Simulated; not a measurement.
# Thickness series of a ZrB2/Be2C/TiC junction, part 4 of 6

Aim: the conductance of ZrB2/Be2C/TiC junctions as the barrier thickens. The lower electrode is ZrB2 AlB2(0001), the upper one TiC rock salt(111); the barrier is Be2C fluorite(111) (whole trilayers). In the first transport cell, after relaxation, the nearest pair of electrode and barrier is B–C at 1.84 Å, along the normal, at the lower face and C–Be at 1.81 Å, along the normal, at the upper one. All share a net of side 3.18 Å, which strains the lower electrode by +0.0 %, the upper one by +3.9 % and the barrier by +3.9 %, against typed lattice constants near PBE's. The first steps treat the bulk electrodes alone.

PBE DFT, plane waves, PAW files (the session's first sound run).

So far, transmission at the Fermi level (a spin, zone mean): step 5 (T(E) of the junction) 0.0188. Also channels of the lower lead: step 5 0.340.

## (6) Conductance on a fine mesh, atomic planes in the barrier 6, gap between the electrodes 7.14 Å

Level of this step: PBE DFT, plane waves, PAW files; ballistic transmission by layer matching between semi-infinite leads.

System of this step: ZrB2/Be2C/TiC. The cell holds 44 atoms: 16 B, 7 Zr, 4 Be, 10 C and 7 Ti. Cell: a = 3.180 Å, b = 3.180 Å, c = 62.563 Å, α = 90.0°, β = 90.0°, γ = 120.0°. Regions: left electrode, 23 atoms (16 B and 7 Zr); barrier, 6 atoms (4 Be and 2 C); right electrode, 15 atoms (8 C and 7 Ti). Vacuum lies along c.

The conductance needs T(E) within ten thermal energies of the Fermi level, on steps under 1.5 kT, and a finer mesh (30×30), since the current can rest on few wavevectors.

input.yaml

```yaml
crystal:
  lattice:
    - [3.18, 0.0, 0.0]
    - [-1.59, 2.753960784, 0.0]
    - [0.0, 0.0, 62.5627144514]
  atoms:
    - { symbol: B, position: [0.33333333, 0.66666667, 0.1118877284] }
    - { symbol: B, position: [0.66666667, 0.33333333, 0.1118877284] }
    - { symbol: Zr, position: [0.0, 0.0, 0.1401623269] }
    - { symbol: B, position: [0.33333333, 0.66666667, 0.1684369254] }
    - { symbol: B, position: [0.66666667, 0.33333333, 0.1684369254] }
    - { symbol: Zr, position: [0.0, 0.0, 0.196711524] }
    - { symbol: B, position: [0.33333333, 0.66666667, 0.2249861225] }
    - { symbol: B, position: [0.66666667, 0.33333333, 0.2249861225] }
    - { symbol: Zr, position: [0.0, 0.0, 0.253260721] }
    - { symbol: B, position: [0.33333333, 0.66666667, 0.2815353196] }
    - { symbol: B, position: [0.66666667, 0.33333333, 0.2815353196] }
    - { symbol: Zr, position: [0.0, 0.0, 0.3098099181] }
    - { symbol: B, position: [0.33333333, 0.66666667, 0.3380845167] }
    - { symbol: B, position: [0.66666667, 0.33333333, 0.3380845167] }
    - { symbol: Zr, position: [0.0, 0.0, 0.3663591152] }
    - { symbol: B, position: [0.33333333, 0.66666667, 0.3946337137] }
    - { symbol: B, position: [0.66666667, 0.33333333, 0.3946337137] }
    - { symbol: Zr, position: [0.0, 0.0, 0.4229083123] }
    - { symbol: B, position: [0.33333333, 0.66666667, 0.4511829108] }
    - { symbol: B, position: [0.66666667, 0.33333333, 0.4511829108] }
    - { symbol: Zr, position: [0.0, 0.0, 0.4794575094] }
    - { symbol: B, position: [0.33333333, 0.66666667, 0.5099066592] }
    - { symbol: B, position: [0.66666667, 0.33333333, 0.5036905982] }
    - { symbol: Be, position: [0.0, 0.0, 0.530053996] }
    - { symbol: C, position: [0.33333333, 0.66666667, 0.5392862269] }
    - { symbol: Be, position: [0.66666667, 0.33333333, 0.5507036009] }
    - { symbol: Be, position: [0.33333333, 0.66666667, 0.5717259889] }
    - { symbol: C, position: [0.66666667, 0.33333333, 0.5785044309] }
    - { symbol: Be, position: [0.0, 0.0, 0.5920847446] }
    - { symbol: C, position: [0.0, 0.0, 0.6210018369] }
    - { symbol: Ti, position: [0.33333333, 0.66666667, 0.6339295387] }
    - { symbol: C, position: [0.66666667, 0.33333333, 0.6534820567] }
    - { symbol: Ti, position: [0.0, 0.0, 0.6730345746] }
    - { symbol: C, position: [0.33333333, 0.66666667, 0.6925870925] }
    - { symbol: Ti, position: [0.66666667, 0.33333333, 0.7121396104] }
    - { symbol: C, position: [0.0, 0.0, 0.7316921283] }
    - { symbol: Ti, position: [0.33333333, 0.66666667, 0.7512446462] }
    - { symbol: C, position: [0.66666667, 0.33333333, 0.7707971641] }
    - { symbol: Ti, position: [0.0, 0.0, 0.7903496821] }
    - { symbol: C, position: [0.33333333, 0.66666667, 0.8099022] }
    - { symbol: Ti, position: [0.66666667, 0.33333333, 0.8294547179] }
    - { symbol: C, position: [0.0, 0.0, 0.8490072358] }
    - { symbol: Ti, position: [0.33333333, 0.66666667, 0.8685597537] }
    - { symbol: C, position: [0.66666667, 0.33333333, 0.8881122716] }
kpoints:
  mp_grid: { grid: [12, 12, 1] }
scf:
  occupations: { method: fermi_dirac, width: 0.1 }
  max_iter: 150
hamiltonian:
  xc: pbe
output:
  transmission:
    kmesh: [30, 30]
    e_range: [-0.26, 0.27]
    de: 0.0375
    leads: [[9, 12], [36, 38]]
```

On the command line:

```bash
$ dft run input.yaml --threads 4 --pin off --max-ram 10240MiB --backend cpu --events-out ev --progress --plain --runs-dir out
```

Numbers of over 12 decimals in the logs are rounded to 6 here.

Output:

```text
[...]
Crystal: 44 atoms, lattice volume = 547.899 Å³
Basis set: ecut = 420 eV, 10757 PW (Γ)
Bands: 176, of which v1, the nominal top of the filled ones, is band 132 counted from 1 (131 counted from 0)
Symmetry: 6 space group operations
[...]
k-points: 19 of 144 (time reversal used)
[...]
SCF iter   1: F=—  HF=-52182.350584 eV  |F-HF|=—  |Δ(HF+E_count)|=         —  Δρ=1.26e-2  dr2=1.24e2  ethr=1.77e-3  ⟨swp⟩=8.1  Hψ=16361  notcnv=0  defer=121
[...]
SCF iter  10: F=-52181.977599 eV  HF=-52181.977599 eV  |F-HF|=5.01e-8  |Δ(HF+E_count)|=   1.87e-8  Δρ=2.14e-6  dr2=7.04e-8  ethr=3.79e-11  ⟨swp⟩=18.8  Hψ=13465  notcnv=0
SCF 1 converged in 10 iterations: F = -52181.977599 eV  dr2 = 7.04e-8
[...]
transmission: 405 of 4004 steps passed
transmission: 801 of 4004 steps passed
[...]
transmission: 4004 of 4004 steps passed
SCF converged after 10 iterations
Free energy (F): -52181.977599 eV
[...]
Internal energy: -52181.553502 eV  (E = F + TS)
E sigma→0 (E₀):  -52181.765550 eV
Entropy (-TS):   -0.424097 eV (-9.639 meV/atom)
Fermi energy:    9.598876 eV
[...]
--- Band table (eV; the first three rows and the last of 19) ---
  k-point 0: bands = [... 128 lower, 10.0472, 10.0975, 10.2751, 10.2751, 10.3302, 10.4267, 10.4267, 10.5312, ... 40 higher]
  k-point 1: bands = [... 128 lower, 9.8865, 9.9447, 9.9583, 10.1026, 10.4001, 10.4241, 10.5074, 10.5718, ... 40 higher]
  k-point 2: bands = [... 128 lower, 9.2973, 9.5509, 9.6587, 9.7345, 9.9747, 10.1141, 10.3397, 10.4932, ... 40 higher]
  k-point 18: bands = [... 128 lower, 8.8643, 8.9401, 8.9847, 9.2587, 9.4430, 9.8938, 9.8938, 11.1166, ... 40 higher]
--- Transmission ---
  basis      : 85 plane waves across, 44 finite elements along
  points     : 91, standing for a mesh of 30 x 30
  filling    : by the input's occupations and mesh, since the crystals that have channels conduct as metals do. If one of these is a semiconductor, that mesh has misplaced its level
[...]
filled         : 94.7 meV under the level at which it is neutral
    channels       : 2.877778e-1 a spin
    conductance    : 2.6583e14 S/m² at 300 K; may be off by some 0.1 % by where its bands' edges are placed, 22.2 % from the k-mesh, 10.5 % from the distance to neutral
    slowest decay  : 0.0187 /Å at (0.3000, 0.1667)
[...]
filled         : 1.6 meV over the level at which it is neutral
    channels       : 4.366667e-1 a spin
[...]
slowest decay  : 0.0078 /Å at (0.3000, 0.1000)
  junction   : crystal 0 to crystal 1, 20.97 to 46.92 Å
    transmission   : 2.796280e-2 a spin
    conductance    : 2.4023e13 S/m² at 300 K (2.3344e13 on every other point, 2.2048e13 on every other energy)
    error estimate : 8.2 % from the energy spacing and 0.1 % from band edges of the leads and from resonances (wavevectors taken as independent; lower de), 23.7 % from the k-mesh, 783.1 % from the steps of its leads' Hamiltonians or their offsets (lay more layers), 34.9 % from the distance to neutral
    resistance     : 3.8421e-2 Ω µm² beyond half of each lead's own
```

Run time: 2.4 min. Hardware: 4 threads of Arm Neoverse V2, shared host; peak memory 3 GiB; 8.8 min of CPU time.

Numbers from this step:

| Property | Result |
| --- | --- |
| free energy | -52181.9776 eV |
| Fermi energy | 9.599 eV |
| transmission at the Fermi level (a spin, zone mean) | 0.02796 |
| channels of the lower lead | 0.2878 |
| channels of the upper lead | 0.4367 |
| potential step in the lower lead | 63.7 meV |
| ballistic conductance of the lower lead | 2.66e14 S/m² |
| potential step in the upper lead | 23.7 meV |
| ballistic conductance of the upper lead | 3.77e14 S/m² |
| junction conductance | 2.40e13 S/m² |
| error estimates by source, in the log's order | 8.2, 0.1, 23.7, 783.1, 34.9 % |
| resistance-area product beyond the leads | 0.03842 Ω um² |

One spin. The transmission, zone mean by energy, zero at the Fermi level:

| energy (eV) | transmission, zone mean |
| --- | --- |
| -0.260 | 0.0353 |
| -0.223 | 0.0359 |
| -0.185 | 0.0304 |
| -0.147 | 0.0370 |
| -0.110 | 0.0333 |
| -0.072 | 0.0302 |
| -0.035 | 0.0298 |
| 0.003 | 0.0280 |
| 0.040 | 0.0188 |
| 0.077 | 0.0242 |
| 0.115 | 0.0138 |
| 0.152 | 0.0132 |
| 0.190 | 0.00803 |
| 0.228 | 0.0107 |
| 0.265 | 0.00809 |

One spin. The open channels, zone mean by energy, zero at the Fermi level:

| energy (eV) | lower lead | upper lead |
| --- | --- | --- |
| -0.260 | 0.208 | 0.31 |
| -0.223 | 0.208 | 0.337 |
| -0.185 | 0.194 | 0.33 |
| -0.147 | 0.201 | 0.337 |
| -0.110 | 0.214 | 0.357 |
| -0.072 | 0.281 | 0.37 |
| -0.035 | 0.314 | 0.377 |
| 0.003 | 0.288 | 0.437 |
| 0.040 | 0.308 | 0.477 |
| 0.077 | 0.321 | 0.497 |
| 0.115 | 0.348 | 0.517 |
| 0.152 | 0.354 | 0.527 |
| 0.190 | 0.401 | 0.52 |
| 0.228 | 0.401 | 0.513 |
| 0.265 | 0.428 | 0.587 |

Transmission over k1 and k2. At 0.0025 eV from the Fermi level.

Values, 12 rows by 16 columns, each cell a mean:
```
0.000 0.000 0.000 0.000 0.000 0.000 0.000 0.000 0.000 0.000 0.000 0.000 0.000 0.000 0.000 0.000
0.000 0.000 0.000 0.000 0.000 0.000 0.000 0.000 0.000 0.000 0.000 0.000 0.000 0.000 0.000 0.000
0.000 0.000 0.000 0.000 0.000 0.000 0.000 0.000 0.000 0.000 0.000 0.000 0.000 0.000 0.000 0.000
0.000 0.000 0.000 0.000 0.000 0.000 0.000 0.000 0.000 0.000 0.000 0.000 0.000 0.000 0.000 0.000
0.000 0.000 0.000 0.000 0.000 0.048 0.424 0.509 0.268 0.079 0.000 0.000 0.000 0.000 0.000 0.000
0.000 0.000 0.000 0.000 0.000 0.048 0.382 0.363 0.318 0.415 0.050 0.000 0.000 0.000 0.000 0.000
0.000 0.000 0.000 0.000 0.000 0.000 0.163 0.457 0.347 0.441 0.373 0.000 0.000 0.000 0.000 0.000
0.000 0.000 0.000 0.000 0.000 0.000 0.000 0.069 0.193 0.309 0.111 0.000 0.000 0.000 0.000 0.000
0.000 0.000 0.000 0.000 0.000 0.000 0.000 0.000 0.000 0.000 0.000 0.000 0.000 0.000 0.000 0.000
0.000 0.000 0.000 0.000 0.000 0.000 0.000 0.000 0.000 0.000 0.000 0.000 0.000 0.000 0.000 0.000
0.000 0.000 0.000 0.000 0.000 0.000 0.000 0.000 0.000 0.000 0.000 0.000 0.000 0.000 0.000 0.000
0.000 0.000 0.000 0.000 0.000 0.000 0.000 0.000 0.000 0.000 0.000 0.000 0.000 0.000 0.000 0.000
```
Columns: k1 (b1) from -0.5 to 0.467; rows upwards: k2 (b2) from -0.5 to 0.467.

G = 2.4e13 S/m² (1/G = 0.0416 Ω µm²). The largest error estimate is 783 %, from the leads' potential steps. In the worse lead the potential repeats within 64 meV, which the program flags as too much for a lead, so G carries that doubt. By hand, Landauer's formula with T at one energy: G = (e²/h) ΣT / A = 3.874e-5 S × 0.0559 / 8.758 Å² = 2.5e13 S/m², with T summed over both spins. The printed value averages T over the Fermi window and is 0.97 times this.

## (7) Conductance, 47 atoms

System of this step: ZrB2/Be2C/TiC. The cell holds 47 atoms: 16 B, 7 Zr, 6 Be, 11 C and 7 Ti. Cell: a = 3.180 Å, b = 3.180 Å, c = 65.145 Å, α = 90.0°, β = 90.0°, γ = 120.0°. Regions: left electrode, 23 atoms (16 B and 7 Zr); barrier, 9 atoms (6 Be and 3 C); right electrode, 15 atoms (8 C and 7 Ti). Vacuum lies along c.

Barrier layers are added or taken out in the middle, and the relaxed faces stay.

input.yaml

```yaml
crystal:
  lattice:
    - [3.18, 0.0, 0.0]
    - [-1.59, 2.753960784, 0.0]
    - [0.0, 0.0, 65.1448332921]
  atoms:
    - { symbol: B, position: [0.33333333, 0.66666667, 0.1074528807] }
    - { symbol: B, position: [0.66666667, 0.33333333, 0.1074528807] }
    - { symbol: Zr, position: [0.0, 0.0, 0.1346067707] }
    - { symbol: B, position: [0.33333333, 0.66666667, 0.1617606606] }
    - { symbol: B, position: [0.66666667, 0.33333333, 0.1617606606] }
    - { symbol: Zr, position: [0.0, 0.0, 0.1889145506] }
    - { symbol: B, position: [0.33333333, 0.66666667, 0.2160684405] }
    - { symbol: B, position: [0.66666667, 0.33333333, 0.2160684405] }
    - { symbol: Zr, position: [0.0, 0.0, 0.2432223305] }
    - { symbol: B, position: [0.33333333, 0.66666667, 0.2703762204] }
    - { symbol: B, position: [0.66666667, 0.33333333, 0.2703762204] }
    - { symbol: Zr, position: [0.0, 0.0, 0.2975301104] }
    - { symbol: B, position: [0.33333333, 0.66666667, 0.3246840004] }
    - { symbol: B, position: [0.66666667, 0.33333333, 0.3246840004] }
    - { symbol: Zr, position: [0.0, 0.0, 0.3518378903] }
    - { symbol: B, position: [0.33333333, 0.66666667, 0.3789917803] }
    - { symbol: B, position: [0.66666667, 0.33333333, 0.3789917803] }
    - { symbol: Zr, position: [0.0, 0.0, 0.4061456702] }
    - { symbol: B, position: [0.33333333, 0.66666667, 0.4332995602] }
    - { symbol: B, position: [0.66666667, 0.33333333, 0.4332995602] }
    - { symbol: Zr, position: [0.0, 0.0, 0.4604534502] }
    - { symbol: B, position: [0.33333333, 0.66666667, 0.4896956996] }
    - { symbol: B, position: [0.66666667, 0.33333333, 0.483726022] }
    - { symbol: Be, position: [0.0, 0.0, 0.5090444648] }
    - { symbol: C, position: [0.33333333, 0.66666667, 0.5179107615] }
    - { symbol: Be, position: [0.66666667, 0.33333333, 0.5288755898] }
    - { symbol: Be, position: [0.33333333, 0.66666667, 0.5490647221] }
    - { symbol: C, position: [0.66666667, 0.33333333, 0.5564297458] }
    - { symbol: Be, position: [0.0, 0.0, 0.5678953315] }
    - { symbol: Be, position: [0.66666667, 0.33333333, 0.5887013089] }
    - { symbol: C, position: [0.0, 0.0, 0.5952110766] }
    - { symbol: Be, position: [0.33333333, 0.66666667, 0.6082531131] }
    - { symbol: C, position: [0.33333333, 0.66666667, 0.6360240305] }
    - { symbol: Ti, position: [0.66666667, 0.33333333, 0.6484393224] }
    - { symbol: C, position: [0.0, 0.0, 0.6672168452] }
    - { symbol: Ti, position: [0.33333333, 0.66666667, 0.685994368] }
    - { symbol: C, position: [0.66666667, 0.33333333, 0.7047718909] }
    - { symbol: Ti, position: [0.0, 0.0, 0.7235494137] }
    - { symbol: C, position: [0.33333333, 0.66666667, 0.7423269366] }
    - { symbol: Ti, position: [0.66666667, 0.33333333, 0.7611044594] }
    - { symbol: C, position: [0.0, 0.0, 0.7798819823] }
    - { symbol: Ti, position: [0.33333333, 0.66666667, 0.7986595051] }
    - { symbol: C, position: [0.66666667, 0.33333333, 0.8174370279] }
    - { symbol: Ti, position: [0.0, 0.0, 0.8362145508] }
    - { symbol: C, position: [0.33333333, 0.66666667, 0.8549920736] }
    - { symbol: Ti, position: [0.66666667, 0.33333333, 0.8737695965] }
    - { symbol: C, position: [0.0, 0.0, 0.8925471193] }
kpoints:
  mp_grid: { grid: [12, 12, 1] }
scf:
  occupations: { method: fermi_dirac, width: 0.1 }
  max_iter: 150
hamiltonian:
  xc: pbe
output:
  transmission:
    kmesh: [30, 30]
    e_range: [-0.26, 0.27]
    de: 0.0375
    leads: [[9, 12], [39, 41]]
```

Output:

```text
[...]
Crystal: 47 atoms, lattice volume = 570.512 Å³
Basis set: ecut = 420 eV, 11197 PW (Γ)
Bands: 183, of which v1, the nominal top of the filled ones, is band 136 counted from 1 (135 counted from 0)
Symmetry: 6 space group operations
[...]
k-points: 19 of 144 (time reversal used)
[...]
SCF iter   1: F=—  HF=-52619.297158 eV  |F-HF|=—  |Δ(HF+E_count)|=         —  Δρ=1.30e-2  dr2=1.70e2  ethr=1.77e-3  ⟨swp⟩=9.3  Hψ=18311  notcnv=0  defer=118
[...]
SCF iter  11: F=-52618.827020 eV  HF=-52618.827021 eV  |F-HF|=3.20e-8  |Δ(HF+E_count)|=   1.26e-8  Δρ=1.08e-6  dr2=3.74e-8  ethr=3.68e-11  ⟨swp⟩=19.6  Hψ=13020  notcnv=0
SCF 1 converged in 11 iterations: F = -52618.827020 eV  dr2 = 3.74e-8
[...]
transmission: 441 of 4368 steps passed
transmission: 877 of 4368 steps passed
[...]
transmission: 4368 of 4368 steps passed
SCF converged after 11 iterations
Free energy (F): -52618.827020 eV
[...]
Internal energy: -52618.381915 eV  (E = F + TS)
E sigma→0 (E₀):  -52618.604467 eV
Entropy (-TS):   -0.445106 eV (-9.470 meV/atom)
Fermi energy:    9.540581 eV
[...]
--- Band table (eV; the first three rows and the last of 19) ---
  k-point 0: bands = [... 132 lower, 9.9965, 10.0522, 10.2204, 10.2204, 10.2706, 10.3688, 10.3688, 10.4720, ... 43 higher]
  k-point 1: bands = [... 132 lower, 9.8450, 9.8873, 9.9011, 10.0509, 10.3431, 10.3674, 10.4590, 10.5174, ... 43 higher]
  k-point 2: bands = [... 132 lower, 9.3305, 9.5230, 9.6150, 9.6762, 9.9171, 10.0577, 10.2370, 10.4353, ... 43 higher]
  k-point 18: bands = [... 132 lower, 8.6165, 8.8184, 8.9264, 9.2471, 9.3847, 9.8358, 9.8358, 11.0496, ... 43 higher]
--- Transmission ---
  basis      : 85 plane waves across, 48 finite elements along
  points     : 91, standing for a mesh of 30 x 30
[...]
filled         : 100.7 meV under the level at which it is neutral
    channels       : 2.877778e-1 a spin
[...]
slowest decay  : 0.0210 /Å at (0.1000, 0.0667)
[...]
filled         : 2.4 meV over the level at which it is neutral
    channels       : 4.366667e-1 a spin
[...]
slowest decay  : 0.0064 /Å at (0.3000, 0.1000)
  junction   : crystal 0 to crystal 1, 20.97 to 49.50 Å
    transmission   : 2.424154e-2 a spin
[...]
resistance     : 4.6414e-2 Ω µm² beyond half of each lead's own
```

It took 2.6 min on 4 threads; peak memory 3.2 GiB.

This step gave:

```yaml
free_energy: -52618.8270 eV
fermi_energy: 9.541 eV
transmission_at_the_fermi_level_a_spin_zone_mean: 0.02424
potential_step_in_the_lower_lead: 61.7 meV
ballistic_conductance_of_the_lower_lead: 2.64e14 S/m²
potential_step_in_the_upper_lead: 23.4 meV
junction_conductance: 2.02e13 S/m²
error_estimates_by_source_in_the_log_s_order: 6.5, 0.1, 44.6, 141.9, 15.4 %
resistance_area_product_beyond_the_leads: 0.04641 Ω um²
```

One spin. Table of transmission, zone mean by energy, zero at the Fermi level:

| energy (eV) | transmission, zone mean |
| --- | --- |
| -0.260 | 0.0251 |
| -0.223 | 0.0315 |
| -0.185 | 0.0306 |
| -0.147 | 0.0283 |
| -0.110 | 0.0260 |
| -0.072 | 0.0172 |
| -0.035 | 0.0268 |
| 0.003 | 0.0242 |
| 0.040 | 0.0194 |
| 0.077 | 0.0213 |
| 0.115 | 0.0155 |
| 0.152 | 0.0228 |
| 0.190 | 0.0149 |
| 0.228 | 0.0102 |
| 0.265 | 0.0166 |

One spin. Table of open channels, zone mean by energy, zero at the Fermi level:

| energy (eV) | lower lead | upper lead |
| --- | --- | --- |
| -0.260 | 0.208 | 0.31 |
| -0.223 | 0.208 | 0.337 |
| -0.185 | 0.208 | 0.33 |
| -0.147 | 0.188 | 0.337 |
| -0.110 | 0.214 | 0.357 |
| -0.072 | 0.281 | 0.37 |
| -0.035 | 0.314 | 0.377 |
| 0.003 | 0.288 | 0.437 |
| 0.040 | 0.308 | 0.477 |
| 0.077 | 0.321 | 0.497 |
| 0.115 | 0.321 | 0.517 |
| 0.152 | 0.354 | 0.527 |
| 0.190 | 0.401 | 0.52 |
| 0.228 | 0.401 | 0.513 |
| 0.265 | 0.428 | 0.587 |

Transmission over k1 and k2. At 0.0025 eV from the Fermi level.

Ten even steps from '_' (0.000) to '@' (0.766), each cell a mean:
```
____________________________________________________________
____________________________________________________________
____________________________________________________________
____________________________________________________________
____________________________________________________________
____________________________________________________________
____________________________________________________________
________________________******______________________________
______________________@@##....**##..________________________
______________________@@......::..++==______________________
______________________::**..::::::..@@______________________
________________________##--..::::....@@____________________
__________________________==**++....++@@____________________
____________________________::..####@@::____________________
____________________________________________________________
____________________________________________________________
____________________________________________________________
____________________________________________________________
____________________________________________________________
____________________________________________________________
____________________________________________________________
____________________________________________________________
```
Columns: k1 (b1) from -0.5 to 0.467; rows upwards: k2 (b2) from -0.5 to 0.467.

G = 2.0e13 S/m² (1/G = 0.0496 Ω µm²), 0.84 times the step before of this kind, a change inside the error estimates. The largest error estimate is 142 %, from the leads' potential steps. In the worse lead the potential repeats within 62 meV, which the program flags as too much for a lead, so G carries that doubt.

(Part 4 of 6 ends here.)

[Logs are printed without paths, hosts, clocks, repeated set-up lines and the standing remarks that a program may print on its own settings, such as how far it seeks lower states.]

[Hosts, paths, dates, database ids (printed as entryN), source tags and the programs' standing remarks are cut or masked in the printed files.]
